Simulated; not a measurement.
Computed results, one entry a study.

```xyz
15
Lattice="3.156 0.000 0.000 -1.578 2.733 0.000 0.000 0.000 37.657" Properties=species:S:1:pos:R:3 subject="Simulated STM of Mo2COS MXene, 3 layers, AB" method="plane-wave DFT, r2SCAN-D4, built-in PAW; Tersoff-Hamann images (and 3 further levels or steps)" program="unnamed code" settings_of_one_run="cutoff 500 eV, 24×24×1 k-mesh, Fermi-Dirac occupations, smearing width 0.05 eV, surface Mo2COS MXene, 3 layers, AB, biases (-1, -1.5, -2.5, 1, 1.5, 2.5) V, heights (2.5, 4) Å" cost="6 runs, 7.7 min in all on 8 threads of Arm Neoverse V2, shared host (the runs of this entry)" notes="This run has no spin polarisation, although Mo can carry a moment. The program’s warnings: published levels not confirmed and xc potential rough in thin density. The main runs have no spin polarisation; a magnetic state could lie lower and would change these results. Spin-orbit coupling is left out, which matters for the bands of elements this heavy. The MXene’s terminations sit over the metal atoms of its far layer; the site over carbon or nitrogen, which some compounds prefer, was not run." work_function="6.31 eV" filled_states_sample_bias_minus_1_v_setpoint_the_mean_density_at_2p5_a="corrugation 0.36 Å, highest over O" filled_states_sample_bias_minus_1_v_setpoint_the_mean_density_at_4_a="corrugation 0.096 Å, highest over O" filled_states_sample_bias_minus_1p5_v_setpoint_the_mean_density_at_2p5_a="corrugation 0.38 Å, highest over O" filled_states_sample_bias_minus_1p5_v_setpoint_the_mean_density_at_4_a="corrugation 0.11 Å, highest over O" filled_states_sample_bias_minus_2p5_v_setpoint_the_mean_density_at_2p5_a="corrugation 0.45 Å, highest over O" filled_states_sample_bias_minus_2p5_v_setpoint_the_mean_density_at_4_a="corrugation 0.14 Å, highest over O" empty_states_sample_bias_plus_1_v_setpoint_the_mean_density_at_2p5_a="corrugation 0.32 Å, highest over O" empty_states_sample_bias_plus_1_v_setpoint_the_mean_density_at_4_a="corrugation 0.081 Å, highest over O" empty_states_sample_bias_plus_1p5_v_setpoint_the_mean_density_at_2p5_a="corrugation 0.30 Å, highest over O" empty_states_sample_bias_plus_1p5_v_setpoint_the_mean_density_at_4_a="corrugation 0.076 Å, highest over O" empty_states_sample_bias_plus_2p5_v_setpoint_the_mean_density_at_2p5_a="corrugation 0.20 Å, highest over O" empty_states_sample_bias_plus_2p5_v_setpoint_the_mean_density_at_4_a="corrugation 0.045 Å, highest over O"
S     0.000    1.822    8.500
Mo    1.578    0.911   10.144
C     0.000    0.000   11.240
Mo    0.000    1.822   12.319
O     1.578    0.911   13.393
S     1.578    0.911   16.620
Mo    0.000    0.000   18.262
C     0.000    1.822   19.362
Mo    1.578    0.911   20.438
O     0.000    0.000   21.518
S     0.000    1.822   24.264
Mo    1.578    0.911   25.903
C     0.000    0.000   27.007
Mo    0.000    1.822   28.090
O     1.578    0.911   29.157
```

[Logs are printed without paths, hosts, clocks, repeated set-up lines and the standing remarks that a program may print on its own settings, such as how far it seeks lower states.]

[Hosts, paths, dates, database ids (printed as entryN), source tags and the programs' standing remarks are cut or masked in the printed files.]
